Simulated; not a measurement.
## Zn chain started as a dimerised line: one chain at several levels of theory

How many channels does the Zn chain started as a dimerised line carry, and how sure is the answer?

Calculated with an electronic-structure code; DFT PBE, plane waves, PAW; relaxation of a chain's period, in the first sound run; inputs show where later runs differ.

### Step 1. Starting point

The cell holds 2 atoms: 2 Zn. Cell: a = 7.500 Å, b = 7.500 Å, c = 4.636 Å, α = 90.0°, β = 90.0°, γ = 90.0°. Vacuum lies along a and b. The structure's axis is c.

### Step 2. The relaxed wire, level PBE, cutoff 420 eV

Band widths follow the bond lengths, so the chain is relaxed first. The atoms and the third cell vector are free; the box across stays fixed as vacuum. Moments are seeded so that a magnetic state can form if it lies lower. A Fermi-Dirac smearing is set since the result may be a metal. The pressure printed is a third of the stress's trace over the whole box, vacuum included; only the stress along the axis is relaxed.

input.yaml reads:

```yaml
crystal:
  lattice:
    - [7.5, 0.0, 0.0]
    - [0.0, 7.5, 0.0]
    - [0.0, 0.0, 4.636]
  atoms:
    - { symbol: Zn, position: [0.5, 0.5, 0.0], spin: 0.5 }
    - { symbol: Zn, position: [0.5, 0.5, 0.45], spin: 0.5 }
magnetization:
  spin_polarized: true
kpoints:
  mp_grid: { grid: [1, 1, 18] }
scf:
  occupations: { method: fermi_dirac, width: 0.05 }
hamiltonian:
  xc: pbe
relax:
  cell: { fix: [a, b, alpha, beta, gamma] }
  max_steps: 60
```

The run is started by

```console
$ dft run input.yaml --threads 4 --pin off --max-ram 8192MiB --backend cpu --events-out ev --progress --plain --runs-dir out
```

Numbers of over 12 decimals in the logs are rounded to 6 here.

The log of the run:

```text
Engine: dft, x86_64-unknown-linux-gnu
Pseudopotentials: kind: paw
Pseudopotential: Zn, paw, valence charge 12, recommended cutoff 420 eV (normal), Zn.paw
Functional definition: PBE
  parameter kappa = 0.804
  parameter beta = 0.066725
  exchange = pbe_x(kappa = kappa, mu = beta*pi^2/3)
  correlation = pbe_c(beta = beta)
Crystal: 2 atoms, lattice volume = 260.775 Å³
Basis set: ecut = 420 eV, 5111 PW (Γ), exchange–correlation on 108×108×64 points (8 copies of the dense FFT grid, shifted against one another)
Bands: 17, of which v1, the nominal top of the filled ones, is band 12 counted from 1 (11 counted from 0)
Symmetry: 16 space group operations
Space group: P4/mmm (ITA 123), of the structure as read, at distance tolerance 6.4e-5 Å
Magnetic group: BNS 123.339 (UNI 999), of the structure as read, at distance tolerance 6.4e-5 Å
k-points: 10 of 18
Non-local potential: Zn, projectors of the file, l = 0: 2, l = 1: 2, l = 2: 3, l = 3: 1
PAW form: soft (Blöchl's): semilocal exchange-correlation on the pseudo side does not see the compensation charge
PAW one-centre angular grid: Zn, 590 points (default); XC on 64 Gauss nodes
Initial density: superposition of atomic densities (neutral atoms: chi_scale 0, normalization atom)
Starting moments: Σ|m| = 1 μB on 2 of 2 sites
Initial wavefunctions: pseudopotential atomic-orbital guess
Functional: x = pbe(κ = 0.804, μ = 0.219515), c = pbe(β = 0.066725)
iter 1 solved again at ethr=1.92e-3 eV; its pass at ethr=3.10e-3 eV (dr2=4.60e-1 eV) is discarded
SCF iter   1: F=—  HF=-6635.496472 eV  |F-HF|=—  |Δ(HF+E_count)|=         —  Δρ=2.45e-2 (↑2.45e-2 ↓1.61e-2)  dr2=4.67e-1  dr2_m=9.03e-1  M=0.236 μB ∫|m|=0.236 μB  β_m=0.30  ethr=1.92e-3  ⟨swp⟩=1.0  Hψ=2182  notcnv=0
preconditioner: auto → LDOS  [metal: Δε(μ)=0.026 eV  Ē_g=9.173 eV  σ=0.050 eV  W_gap=0.13  n_scr=30 (ndim 8)  ℏωp=11.3 eV  f_vac=0.693  D(μ)=3.25/eV (n_scr^D=10)]
spin=Collinear: LDOS preconditioning applied to the charge; magnetization (m = ρ↑ − ρ↓) channel mixes plain (no charge-response kernel on spin).
SCF iter   2: F=—  HF=-6635.468553 eV  |F-HF|=—  |Δ(HF+E_count)|=   2.79e-2  Δρ=1.53e-2 (↑1.53e-2 ↓1.35e-2)  dr2=1.79e-1  dr2_m=4.62e-1  M=0.234 μB ∫|m|=0.234 μB  β_m=0.30  ethr=1.92e-3  ⟨swp⟩=3.0  Hψ=604  notcnv=0
SCF iter   3: F=—  HF=-6635.458013 eV  |F-HF|=—  |Δ(HF+E_count)|=   1.05e-2  Δρ=1.01e-2 (↑1.01e-2 ↓9.88e-3)  dr2=2.55e-2  dr2_m=2.35e-1  M=0.234 μB ∫|m|=0.234 μB  β_m=0.30  ethr=7.47e-4  ⟨swp⟩=1.9  Hψ=552  notcnv=0  defer=4
SCF iter   4: F=—  HF=-6635.467812 eV  |F-HF|=—  |Δ(HF+E_count)|=   9.80e-3  Δρ=7.19e-3 (↑7.04e-3 ↓7.19e-3)  dr2=4.16e-3  dr2_m=1.20e-1  M=0.226 μB ∫|m|=0.226 μB  β_m=0.30  ethr=1.06e-4  ⟨swp⟩=2.0  Hψ=455  notcnv=0  defer=4
SCF iter   5: F=—  HF=-6635.476041 eV  |F-HF|=—  |Δ(HF+E_count)|=   8.23e-3  Δρ=5.08e-3 (↑5.07e-3 ↓5.08e-3)  dr2=8.20e-4  dr2_m=6.15e-2  M=0.225 μB ∫|m|=0.225 μB  β_m=0.30  ethr=1.73e-5  ⟨swp⟩=2.5  Hψ=672  notcnv=0  defer=4
SCF iter   6: F=—  HF=-6635.479035 eV  |F-HF|=—  |Δ(HF+E_count)|=   2.99e-3  Δρ=3.65e-3 (↑3.61e-3 ↓3.65e-3)  dr2=2.59e-4  dr2_m=3.14e-2  M=0.226 μB ∫|m|=0.226 μB  β_m=0.30  ethr=3.42e-6  ⟨swp⟩=2.4  Hψ=547  notcnv=0  defer=4
SCF iter   7: F=—  HF=-6635.480610 eV  |F-HF|=—  |Δ(HF+E_count)|=   1.57e-3  Δρ=2.61e-3 (↑2.61e-3 ↓2.58e-3)  dr2=3.87e-5  dr2_m=1.61e-2  M=0.229 μB ∫|m|=0.230 μB  β_m=0.30  ethr=1.08e-6  ⟨swp⟩=2.2  Hψ=624  notcnv=0  defer=4
Mixer restart at iter 7: flushing history
spin-set hold released at iteration 7 (site moments contracting): the magnetisation degrees of freedom join the quasi-Newton model from the next iteration; the mixer history was flushed
SCF iter   8: F=—  HF=-6635.481455 eV  |F-HF|=—  |Δ(HF+E_count)|=   8.45e-4  Δρ=1.87e-3 (↑1.87e-3 ↓1.85e-3)  dr2=2.23e-5  dr2_m=8.24e-3  M=0.232 μB ∫|m|=0.235 μB  β_m=0.65  ethr=1.61e-7  ⟨swp⟩=2.0  Hψ=590  notcnv=0  defer=4
SCF iter   9: F=—  HF=-6635.482527 eV  |F-HF|=—  |Δ(HF+E_count)|=   1.07e-3  Δρ=5.56e-5 (↑5.56e-5 ↓5.29e-5)  dr2=1.58e-6  dr2_m=6.72e-6  M=0.248 μB ∫|m|=0.257 μB  β_m=0.82  ethr=9.28e-8  ⟨swp⟩=2.8  Hψ=662  notcnv=0  defer=4
SCF iter  10: F=—  HF=-6635.482579 eV  |F-HF|=—  |Δ(HF+E_count)|=   5.17e-5  Δρ=4.23e-5 (↑4.23e-5 ↓3.82e-5)  dr2=5.77e-7  dr2_m=3.78e-6  M=0.256 μB ∫|m|=0.266 μB  β_m=0.91  ethr=6.57e-9  ⟨swp⟩=2.4  Hψ=605  notcnv=0  defer=4
SCF iter  11: F=—  HF=-6635.482623 eV  |F-HF|=—  |Δ(HF+E_count)|=   4.44e-5  Δρ=3.80e-5 (↑2.36e-5 ↓3.80e-5)  dr2=3.56e-6  dr2_m=9.12e-7  M=0.266 μB ∫|m|=0.277 μB  β_m=0.77  ethr=2.40e-9  ⟨swp⟩=3.5  Hψ=736  notcnv=0  defer=4
SCF iter  12: F=—  HF=-6635.482628 eV  |F-HF|=—  |Δ(HF+E_count)|=   4.92e-6  Δρ=1.70e-5 (↑1.70e-5 ↓1.14e-5)  dr2=3.75e-7  dr2_m=3.66e-7  M=0.269 μB ∫|m|=0.280 μB  β_m=0.83  ethr=2.40e-9  ⟨swp⟩=2.2  Hψ=642  notcnv=0  defer=4
SCF iter  13: F=—  HF=-6635.482632 eV  |F-HF|=—  |Δ(HF+E_count)|=   3.66e-6  Δρ=3.66e-6 (↑3.66e-6 ↓2.84e-6)  dr2=5.22e-8  dr2_m=1.62e-8  M=0.273 μB ∫|m|=0.284 μB  β_m=0.72  ethr=4.17e-10  ⟨swp⟩=3.0  Hψ=1340  notcnv=0
SCF iter  14: F=—  HF=-6635.482632 eV  |F-HF|=—  |Δ(HF+E_count)|=   1.13e-7  Δρ=8.68e-7 (↑8.68e-7 ↓4.93e-7)  dr2=1.76e-9  dr2_m=8.68e-10  M=0.274 μB ∫|m|=0.285 μB  β_m=0.86  ethr=2.18e-10  ⟨swp⟩=4.0  Hψ=1156  notcnv=0
SCF iter  15: F=—  HF=-6635.482632 eV  |F-HF|=—  |Δ(HF+E_count)|=   5.66e-9  Δρ=1.95e-7 (↑1.95e-7 ↓1.94e-7)  dr2=5.81e-11  dr2_m=7.84e-11  M=0.274 μB ∫|m|=0.285 μB  β_m=0.92  ethr=7.35e-12  ⟨swp⟩=3.1  Hψ=909  notcnv=0
SCF iter  16: F=-6635.482632 eV  HF=-6635.482632 eV  |F-HF|=1.82e-12  |Δ(HF+E_count)|=  5.44e-10  Δρ=2.47e-8 (↑2.47e-8 ↓1.82e-8)  dr2=9.46e-12  dr2_m=5.79e-13  M=0.274 μB ∫|m|=0.285 μB  ethr=1.00e-12  ⟨swp⟩=2.1  Hψ=666  notcnv=0
SCF 1 converged in 16 iterations: F = -6635.482632 eV  dr2 = 9.46e-12
  greatest PAW one-centre occupation: 0.986 electrons in one spin orbital (limit 2), on the Zn atom at site 1 (counted from 0), in its partial waves of l = 2
relax step   1: F+E_penalty+E_count = -6635.48263190 eV  Δ(F+E_penalty+E_count) = +0.000e0 eV  max|allowed force component| = 3.996e0 eV/Å  Δτ_max = 0.0000 Å  P = +1.535 GPa  Ω = 260.775 Å³  fix = [a, b, alpha, beta, gamma]  reactions: a -0.012, b -0.012 GPa  (16 SCF iters, dr2 threshold 1.00e-7 eV, accepted)
Crystal: 2 atoms, lattice volume = 266.744 Å³
Basis set: ecut = 420 eV, 5223 PW (Γ), exchange–correlation on 108×108×64 points (8 copies of the dense FFT grid, shifted against one another)
Initial density: handed on by an earlier stage of this run
Starting moments: Σ|m| = 1 μB on 2 of 2 sites; this step starts from the density that it was given
[...]
relax step   4: F+E_penalty+E_count = -6636.14777945 eV  Δ(F+E_penalty+E_count) = -5.073e-2 eV  max|allowed force component| = 4.525e-3 eV/Å  Δτ_max = 0.0183 Å  P = +0.005 GPa  Ω = 285.956 Å³  energy of the carried Pulay correction = -1.416e-3 eV  fix = [a, b, alpha, beta, gamma]  reactions: a -0.085, b -0.085 GPa  (10 SCF iters, dr2 threshold 2.00e-7 eV, accepted)
[...]
relax step   5: F+E_penalty+E_count = -6636.14918898 eV  Δ(F+E_penalty+E_count) = -1.410e-3 eV  max|allowed force component| = 5.113e-4 eV/Å  Δτ_max = 0.0003 Å  P = -0.048 GPa  Ω = 288.206 Å³  energy of the carried Pulay correction = -1.537e-3 eV  fix = [a, b, alpha, beta, gamma]  reactions: a -0.089, b -0.089 GPa  (8 SCF iters, dr2 threshold 8.57e-8 eV, accepted)
[...]
relax step   6: F+E_penalty+E_count = -6636.15121936 eV  Δ(F+E_penalty+E_count) = -2.030e-3 eV  max|allowed force component| = 5.021e-4 eV/Å  Δτ_max = 0.0000 Å  P = -0.041 GPa  Ω = 288.206 Å³  fix = [a, b, alpha, beta, gamma]  reactions: a -0.087, b -0.087 GPa  stress off target by 5.25e-2 GPa on what of the cell is left free  SCF on the basis re-selected at this cell (its energy is not comparable with the rows above)  (19 SCF iters)
[...]
relax step   7: F+E_penalty+E_count = -6636.15132466 eV  Δ(F+E_penalty+E_count) = -1.053e-4 eV  max|allowed force component| = 7.944e-5 eV/Å  Δτ_max = 0.0000 Å  P = -0.056 GPa  Ω = 288.941 Å³  energy of the carried Pulay correction = -3.538e-5 eV  fix = [a, b, alpha, beta, gamma]  reactions: a -0.088, b -0.088 GPa  (7 SCF iters, dr2 threshold 6.88e-9 eV, accepted)
iter 1 solved again at ethr=2.23e-6 eV; its pass at ethr=3.10e-3 eV (dr2=5.36e-4 eV) is discarded
SCF iter   1: F=—  HF=-6636.150631 eV  |F-HF|=—  |Δ(HF+E_count)|=         —  Δρ=2.46e-5 (↑2.46e-5 ↓2.46e-5)  dr2=8.03e-7  dr2_m=8.71e-12  M=-0.000 μB ∫|m|=0.000 μB  β_m=0.30  ethr=2.23e-6  ⟨swp⟩=2.4  Hψ=2414  notcnv=0
eigensolver tolerance schedule: the retry pair's looser diagonalisation over-reported the residual by 666.57 of it (diagonalisation noise at 0.93 of the residual, at the tolerance the schedule requests for it); recorded, not acted on — ethr = c·dr2/N_el stays at c = 1.0e-1
preconditioner: auto → Resta (q_TF=auto, 1.802 Å⁻¹)  ε∞=2.5  [insulator: Δε(μ)=0.162 eV  Ē_g=8.794 eV  σ=0.050 eV  W_gap=0.57  n_scr=30 (ndim 8)  ℏωp=10.7 eV  f_vac=0.707  D(μ)=1.29/eV (n_scr^D=4)  ε∞_Penn≈2.5  vacuum switching on, ρ_ref=5.6e-3 e/Å³]
spin=Collinear: Resta preconditioning applied to the charge; magnetization (m = ρ↑ − ρ↓) channel mixes plain (no charge-response kernel on spin).
SCF iter   2: F=—  HF=-6636.150926 eV  |F-HF|=—  |Δ(HF+E_count)|=   2.95e-4  Δρ=1.73e-5 (↑1.73e-5 ↓1.73e-5)  dr2=1.81e-7  dr2_m=6.03e-12  M=-0.000 μB ∫|m|=0.000 μB  β_m=0.40  ethr=3.35e-9  ⟨swp⟩=2.1  Hψ=596  notcnv=0
SCF iter   3: F=—  HF=-6636.151184 eV  |F-HF|=—  |Δ(HF+E_count)|=   2.58e-4  Δρ=8.12e-6 (↑8.12e-6 ↓8.11e-6)  dr2=4.85e-8  dr2_m=3.23e-12  M=-0.000 μB ∫|m|=0.000 μB  β_m=0.45  ethr=7.54e-10  ⟨swp⟩=3.0  Hψ=726  notcnv=0
SCF iter   4: F=—  HF=-6636.151243 eV  |F-HF|=—  |Δ(HF+E_count)|=   5.91e-5  Δρ=4.84e-6 (↑4.84e-6 ↓4.84e-6)  dr2=5.83e-8  dr2_m=2.04e-12  M=-0.000 μB ∫|m|=0.000 μB  β_m=0.72  ethr=2.02e-10  ⟨swp⟩=3.0  Hψ=726  notcnv=0
SCF iter   5: F=—  HF=-6636.151323 eV  |F-HF|=—  |Δ(HF+E_count)|=   8.00e-5  Δρ=1.20e-6 (↑1.20e-6 ↓1.20e-6)  dr2=9.13e-9  dr2_m=5.54e-13  M=-0.000 μB ∫|m|=0.000 μB  β_m=0.79  ethr=2.02e-10  ⟨swp⟩=3.0  Hψ=728  notcnv=0
SCF iter   6: F=—  HF=-6636.151341 eV  |F-HF|=—  |Δ(HF+E_count)|=   1.79e-5  Δρ=1.36e-7 (↑1.36e-7 ↓1.36e-7)  dr2=1.10e-10  dr2_m=1.11e-13  M=-0.000 μB ∫|m|=0.000 μB  β_m=0.90  ethr=3.80e-11  ⟨swp⟩=3.0  Hψ=610  notcnv=0
SCF iter   7: F=—  HF=-6636.151366 eV  |F-HF|=—  |Δ(HF+E_count)|=   2.48e-5  Δρ=1.38e-7 (↑1.34e-7 ↓1.38e-7)  dr2=4.71e-10  dr2_m=3.01e-14  M=-0.000 μB ∫|m|=0.000 μB  β_m=0.90  ethr=1.00e-12  ⟨swp⟩=7.9  Hψ=1764  notcnv=0
SCF iter   8: F=—  HF=-6636.151366 eV  |F-HF|=—  |Δ(HF+E_count)|=   8.63e-9  Δρ=7.39e-8 (↑7.08e-8 ↓7.39e-8)  dr2=1.52e-10  dr2_m=1.38e-14  M=-0.000 μB ∫|m|=0.000 μB  β_m=0.95  ethr=1.00e-12  ⟨swp⟩=2.0  Hψ=400  notcnv=0
SCF iter   9: F=-6636.151366 eV  HF=-6636.151366 eV  |F-HF|=1.76e-10  |Δ(HF+E_count)|=   1.20e-9  Δρ=4.69e-8 (↑4.32e-8 ↓4.69e-8)  dr2=1.81e-11  dr2_m=1.26e-14  M=-0.000 μB ∫|m|=0.000 μB  ethr=1.00e-12  ⟨swp⟩=4.0  Hψ=1486  notcnv=0
the starting moments were not kept: the SCF closed with an absolute magnetisation of 2.5e-7 μB, where they sum to 1 μB in size (2 sites). That is at most 0.1 of that sum. Measured as dr2_m measures the in/out step, that magnetisation stands 6.3e-15 eV from none, at or under the dr2_threshold of 2.0e-11 eV: it is no larger than a step whose dr2_m would equal this threshold.
SCF 8 converged in 9 iterations: F = -6636.151366 eV  dr2 = 1.81e-11
relax step   8: F+E_penalty+E_count = -6636.15136576 eV  Δ(F+E_penalty+E_count) = -4.110e-5 eV  max|allowed force component| = 7.930e-5 eV/Å  Δτ_max = 0.0000 Å  P = -0.056 GPa  Ω = 288.941 Å³  fix = [a, b, alpha, beta, gamma]  reactions: a -0.089, b -0.089 GPa  stress off target by 8.91e-3 GPa on what of the cell is left free  SCF on the basis re-selected at this cell (its energy is not comparable with the rows above)  (9 SCF iters)
basis re-selected at this cell: Δ(F+E_penalty+E_count) = -4.110e-5 eV, ΔP = -0.000 GPa vs the last step (what re-selecting the basis moved, of the pressure what is left beyond the Pulay correction that the steps carried, after the strain that the cell walked since its last selection, with what the two solves' SCF thresholds leave and, on support functions, any second-order correction that the steps lacked; it is no m [...]
SCF converged after 9 iterations
Magnetization: -0.0000 μB (12.0000 up, 12.0000 down)
Absolute magnetization: 0.0000 μB (∫|ρ↑−ρ↓|, with the PAW one-centre terms)
Spin contamination: 0.0000 ħ² per cell (⟨S²⟩ above its minimum at these occupations)
Per-site moments (μB) at R_I (Å): [(-2.0616736075646627e-8, 1.059445), (-2.061673618562675e-8, 1.059445)]
Free energy (F): -6636.151366 eV
Harris-Foulkes:  -6636.151366 eV  (|F-HF|=1.76e-10)
Internal energy: -6636.139169 eV  (E = F + TS)
E sigma→0 (E₀):  -6636.145267 eV
Entropy (-TS):   -0.012197 eV (-6.098 meV/atom)
Fermi energy:    -0.931773 eV
--- Per-component energies (eV) ---
  E_band       = -191.498519
  E_kinetic    = 259.157308
  E_local      = -6457.205046  (includes V_loc(G=0)·N_el)
  E_nonlocal   = 1222.518780
  E_hartree    = 2834.140739
  E_xc         = -271.532101
  E_vxc        = -99.344248  (∫ρ·V_xc dr)
  E_paw        = -3650.279150  (= ΣΔE_a)
  E_vpaw       = -784.906056  (= ΣTr[D̂ρ^β])
  E_aug_tail   = -0.000730  (compensation charges beyond the density's cutoff)
  E_ewald      = -572.938969
  E_smearing   = -0.012197  (= −TS)
  E_closure    = -0.000000  (closes the sum)
  Σ components = -6636.151366   (vs F -6636.151366, Δ=0.00e0)
--- Forces (eV/Å), atoms counted from 1 ---
  atom   1  Zn     0.00000000     0.00000000     0.00007930
  atom   2  Zn     0.00000000     0.00000000    -0.00007930
  max |Σ_I F_I| component: 6.31e-29 eV/Å
--- Stress (GPa, compression-positive) ---
       -0.088509       0.000000       0.000000
        0.000000      -0.088509       0.000000
        0.000000       0.000000       0.008909
  P = ⅓ Tr σ = -0.0560 GPa (-0.560 kbar)
--- Relaxed structure (6 steps of the walk, 6 accepted, 2 SCFs on fresh bases) ---
  F+E_penalty+E_count = -6636.15136576 eV   max|allowed force component| = 7.930e-5 eV/Å   (the final SCF, on the basis selected at the relaxed cell)
  cell:  # Å, volume = 288.9408 Å³
    - [7.5, 0.0, 0.0]
    - [0.0, 7.5, 0.0]
    - [0.0, 0.0, 5.136726]
  atoms:
    - { symbol: Zn, position: [0.5, 0.5, -0.025001] }
    - { symbol: Zn, position: [0.5, 0.5, 0.475001] }
```

Elapsed: 18 s, on 4 threads of Intel Xeon 6975P-C (Granite Rapids), shared host; peak memory 0.64 GiB; 59 s of CPU time.

The steps of the relaxation:

| step | energy less that of the first step (eV) | largest force component (eV/Å) | pressure (GPa) | volume (Å³) |
| --- | --- | --- | --- | --- |
| 1 | 0.0000 | 3.9965 | 1.54 | 260.78 |
| 2 | -0.4739 | 1.2658 | 0.78 | 266.74 |
| 3 | -0.6144 | 0.3944 | 0.36 | 275.05 |
| 4 | -0.6651 | 0.0045 | 0.01 | 285.96 |
| 5 | -0.6666 | 0.0005 | -0.05 | 288.21 |
| 6* | -0.6686 | 0.0005 | -0.04 | 288.21 |
| 7 | -0.6687 | 0.0001 | -0.06 | 288.94 |
| 8* | -0.6687 | 0.0001 | -0.06 | 288.94 |

Relaxation steps marked * repeat the geometry before them on a plane-wave basis chosen anew for their cell, so energy and pressure can jump there.

The run keeps the 16 symmetry operations that it works with, so distortions that break them were not tested.

| cell as run | before | after | change |
| --- | --- | --- | --- |
| c (Å) | 4.636 | 5.137 | +10.8 % |

The atoms that moved most (Å, along periodic axes as changes of fractional coordinates times the final cell, across vacuum about the mean position):

| atom | dx | dy | dz | length |
| --- | --- | --- | --- | --- |
| Zn1 | 0.000 | 0.000 | -0.128 | 0.128 |
| Zn2 | 0.000 | 0.000 | 0.128 | 0.128 |

The relaxed structure:

```
Zn
1.0
     7.50000    0.00000    0.00000
     0.00000    7.50000    0.00000
     0.00000    0.00000    5.13673
Zn
2
Direct
  0.50000 0.50000 0.97500
  0.50000 0.50000 0.47500
```

This step gave:

- energy at zero smearing: -6636.1453 eV
- cell length along the wire: 5.137 Å

The cell's length comes to 5.137 Å with no moment. The two atoms stand evenly on a line, so the true period is half of it.

(Continued in part 2 of 4.)

[Logs are printed without paths, hosts, clocks, repeated set-up lines and the standing remarks that a program may print on its own settings, such as how far it seeks lower states.]

[Hosts, paths, dates, database ids (printed as entryN), source tags and the programs' standing remarks are cut or masked in the printed files.]
